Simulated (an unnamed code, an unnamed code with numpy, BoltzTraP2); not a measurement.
# LiCuH2 (invented, CuAu-ordered zincblende type): deformation potentials from strained cells, part 2 of 2

What does a small strain do to the gap and valleys of LiCuH2 (invented, CuAu-ordered zincblende type)? The cell was relaxed beforehand at this level; its volume lies 19.1 % under that of the starting entry.

unnamed code; DFT LDA, scalar-relativistic, plane waves, PAW.

So far. Step 5 (Strained cell: uniform, -0.5 %): The pressure is 0.97 GPa.

### Step 9. Strained cell: along z, -0.5 %

The opposite sign, so that central differences cancel the even orders.

The cell differs from the one that the last finished run ended in (c 4.130 → 4.089 Å).

input.yaml

```yaml
crystal:
  lattice:
    - [2.7604557131, 0.0, 0.0]
    - [0.0, 2.7604557131, 0.0]
    - [0.0, 0.0, 4.0886330685]
  atoms:
    - { symbol: Li, position: [0.0, 0.0, 0.0] }
    - { symbol: Cu, position: [0.5, 0.5, 0.5] }
    - { symbol: H, position: [0.0, 0.5, 0.2756865609] }
    - { symbol: H, position: [0.5, 0.0, 0.7243134391] }
kpoints:
  mp_grid: { grid: [10, 10, 8] }
hamiltonian:
  xc: lda
scf:
  occupations: { method: gaussian, width: 0.01 }
  n_extra_bands: 7
output:
  forces: true
  stress: true
  eigenvalues: true
  eigenstates:
    kpoints:
      - [0.0, 0.5, 0.5]
      - [0.5, 0.0, 0.5]
      - [-0.275484074, -0.275484074, 0.0]
      - [-0.275484074, 0.275484074, 0.0]
  write_potential: true
  volumetric_format: npy
relax:
  adjacent_minimum: "off"
  f_tol: 0.002
  max_steps: 30
```

Run with:

```
> dft run input.yaml --threads 2 --pin off --max-ram 5120MiB --backend cpu --events-out ev --progress --plain --runs-dir out
```

Numbers of over 12 decimals in the logs are rounded to 6 here.

Output:

```text
[...]
Crystal: 4 atoms, lattice volume = 31.156 Å³
Basis set: ecut = 420 eV, 617 PW (Γ)
Bands: 19, of which v1, the nominal top of the filled ones, is band 12 counted from 1 (11 counted from 0)
Symmetry: 8 space group operations
[...]
k-points: 105 of 800 (time reversal used)
[...]
k-point 104: bands = [... 8 lower, 4.8551, 5.3662, 6.6323, 6.6323, 11.6697, 11.6697, 12.0168, 12.6222, ... 3 higher]
--- Relaxed structure (3 steps of the walk, 3 accepted, 0 SCFs on fresh bases) ---
  F+E_penalty+E_count = -6789.37637779 eV   max|allowed force component| = 9.177e-6 eV/Å
  atoms:
    - { symbol: Li, position: [0, 0.0, 0] }
    - { symbol: Cu, position: [0.5, 0.5, 0.500000] }
    - { symbol: H, position: [0, 0.5, 0.275268] }
    - { symbol: H, position: [0.5, 0.0, 0.724732] }
[key lines of the parts left out:]
SCF converged after 6 iterations
Free energy (F): -6789.376378 eV
Fermi energy:    7.240509 eV
P = ⅓ Tr σ = 0.3202 GPa (3.202 kbar)
```

Wall time 8.4 s (2 threads of Arm Neoverse V2, shared host); peak memory 0.36 GiB; 16 s of CPU time.

From the run's Fermi level; bands 1 to 12 are filled. Levels at the listed points:

```
     k1       k2   k3  band 10 (eV)  band 11 (eV)  band 12 (eV)  band 13 (eV)  band 14 (eV)  band 15 (eV)
      0      0.5  0.5        -2.433        -2.397        -1.912        0.0823         3.353         13.41
    0.5        0  0.5        -2.433        -2.397        -1.912        0.0823         3.353         13.41
-0.2755  -0.2755    0        -2.846        -2.525       -0.0324         4.145         5.337         7.245
-0.2755   0.2755    0        -2.846        -2.525       -0.0324         4.145         5.337         7.245
```

### Step 10. Deformation potentials

Levels of different cells share no zero. Differences between bands need none; single edges are taken against the potential at the nuclei and a deep semicore band.

This step: DFT LDA, scalar-relativistic, plane waves, PAW (unnamed code with numpy post-processing).

Numbers from this step:

| Property | Result |
| --- | --- |
| conduction volume potential | -2.893 eV, from the deepest semicore band |
| valence volume potential | -1.93 eV, from the deepest semicore band |
| longitudinal constants | 121.2, 121.2, 95.8 GPa, along x, y and z of the run's Cartesian frame, ions relaxed |
| modulus for uniform scaling (Voigt) | 62.6 GPa |
| bulk modulus | 62.6 GPa |
| volume deformation potential of the gap | -0.962 eV, dE_gap/dlnV |
| pressure coefficient of the gap | 16 meV/GPa |

Central differences at +-0.005; hydro per unit volume strain; mean over a degenerate set; potential at the nuclei: smooth potential under a Gaussian of 0.2 Å, mean over atoms; neither reference gives absolute potentials. Deformation, by row:

```
strain        band     point  kx (Å⁻¹)  ky (Å⁻¹)  kz (Å⁻¹)  dE/d(strain), from the electrostatic potential at the nuclei (eV)  the same from the deepest semicore band (eV)  lowest branch less the mean (eV)  highest branch less the mean (eV)
 hydro  conduction         R         0    -1.138    -0.765                                                             -2.026                                        -2.893                                 -                                  -
 hydro     valence  Γ-M 0.55    -0.627    -0.627         0                                                             -1.063                                         -1.93                                 -                                  -
    xx  conduction         R         0    -1.138    -0.765                                                              1.869                                         1.207                                 -                                  -
    xx  conduction         R    -1.138         0    -0.765                                                             -8.107                                        -8.768                                 -                                  -
    xx     valence  Γ-M 0.55    -0.627    -0.627         0                                                             -1.301                                        -1.962                                 -                                  -
    zz  conduction         R         0    -1.138    -0.765                                                              0.168                                        -1.115                                 -                                  -
    zz     valence  Γ-M 0.55    -0.627    -0.627         0                                                             -0.573                                        -1.856                                 -                                  -
```

One per cent more volume, by uniform scaling, moves the gap of 0.12 eV by -10 meV.

### Step 11. What came out

| Quantity | Value |
| --- | --- |
| conduction volume potential | -2.893 eV, from the deepest semicore band |
| valence volume potential | -1.93 eV, from the deepest semicore band |
| longitudinal constants | 121.2, 121.2, 95.8 GPa, along x, y and z of the run's Cartesian frame, ions relaxed |
| modulus for uniform scaling (Voigt) | 62.6 GPa |
| bulk modulus | 62.6 GPa |
| volume deformation potential of the gap | -0.962 eV, dE_gap/dlnV |
| pressure coefficient of the gap | 16 meV/GPa |

**Reading.** The gap changes by -0.96 eV per unit of uniform volume strain, and by 16 meV per GPa of hydrostatic pressure. Uniform shrinking of the cell opens the gap. Differences between bands need no reference. Shifts of a single edge depend on the reference, and neither one used here is absolute. The structure was built on a prototype and is not known to exist; its stability against other structures was not tested. Below cubic symmetry pressure strains the axes unequally, so the pressure coefficient is built from the potentials along the axes and differs from −a/B.

[Launcher and loader lines and one remark on files are left out of these logs.]

[Logs are printed without paths, hosts, clocks, repeated set-up lines and the standing remarks that a program may print on its own settings, such as how far it seeks lower states.]

[Hosts, paths, dates, database ids (printed as entryN), source tags and the programs' standing remarks are cut or masked in the printed files.]
